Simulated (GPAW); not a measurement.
An input for GPAW 26.7.0 (YN (honeycomb monolayer)):

```python
import json
import numpy as np
from gpaw.mpi import world
from gpaw.response.g0w0 import G0W0

gw = G0W0('full.gpw',
    filename='gw',
    kpts=[0, 6],
    bands=(6, 10),
    ecut=80.0,
    truncation='2D',
    integrate_gamma='sphere',
    q0_correction=True,
    frequencies={'type': 'nonlinear', 'domega0': 0.15, 'omega2': 15.0},
    eta=0.1,
    nblocksmax=True,
    ecut_extrapolation=True)
gw.calculate()
res = {mode: {k: v for k, v in r.items() if k != 'sigma_eskwn'}
       for mode, r in gw.all_results.items()}

if world.rank == 0:
    with open('result.json', 'w') as f:
        json.dump(res, f, default=lambda x: x.tolist())
```

```sh
mpirun -n 8 gpaw python run.py
```

The stored states that it reads are on a 9×9×1 mesh. The cell holds 2 atoms: 1 Y and 1 N. Cell: a = 3.729 Å, b = 3.729 Å, c = 11.400 Å, α = 90.0°, β = 90.0°, γ = 120.0°. Vacuum lies along c.

Q: Estimate wall time and host memory on 8 MPI ranks of Arm Neoverse V1, shared host.

It took 6.7 min; on shared hardware allow 3.3 min to 13 min. Peak host memory was 3.7 GiB.

The screening grows as filled bands × empty bands × pairs of k points, times the square of the screening basis for the matrix.

[Paths, hosts, dates, memory and timing lines, banners, echoed tables and standing remarks are left out of the program output.]

[Logs are printed without paths, hosts, clocks, repeated set-up lines and the standing remarks that a program may print on its own settings, such as how far it seeks lower states.]

[Runs of the session that timed out or met a known fault of the program may be left out.]

[Hosts, paths, dates, database ids (printed as entryN), source tags and the programs' standing remarks are cut or masked in the printed files.]
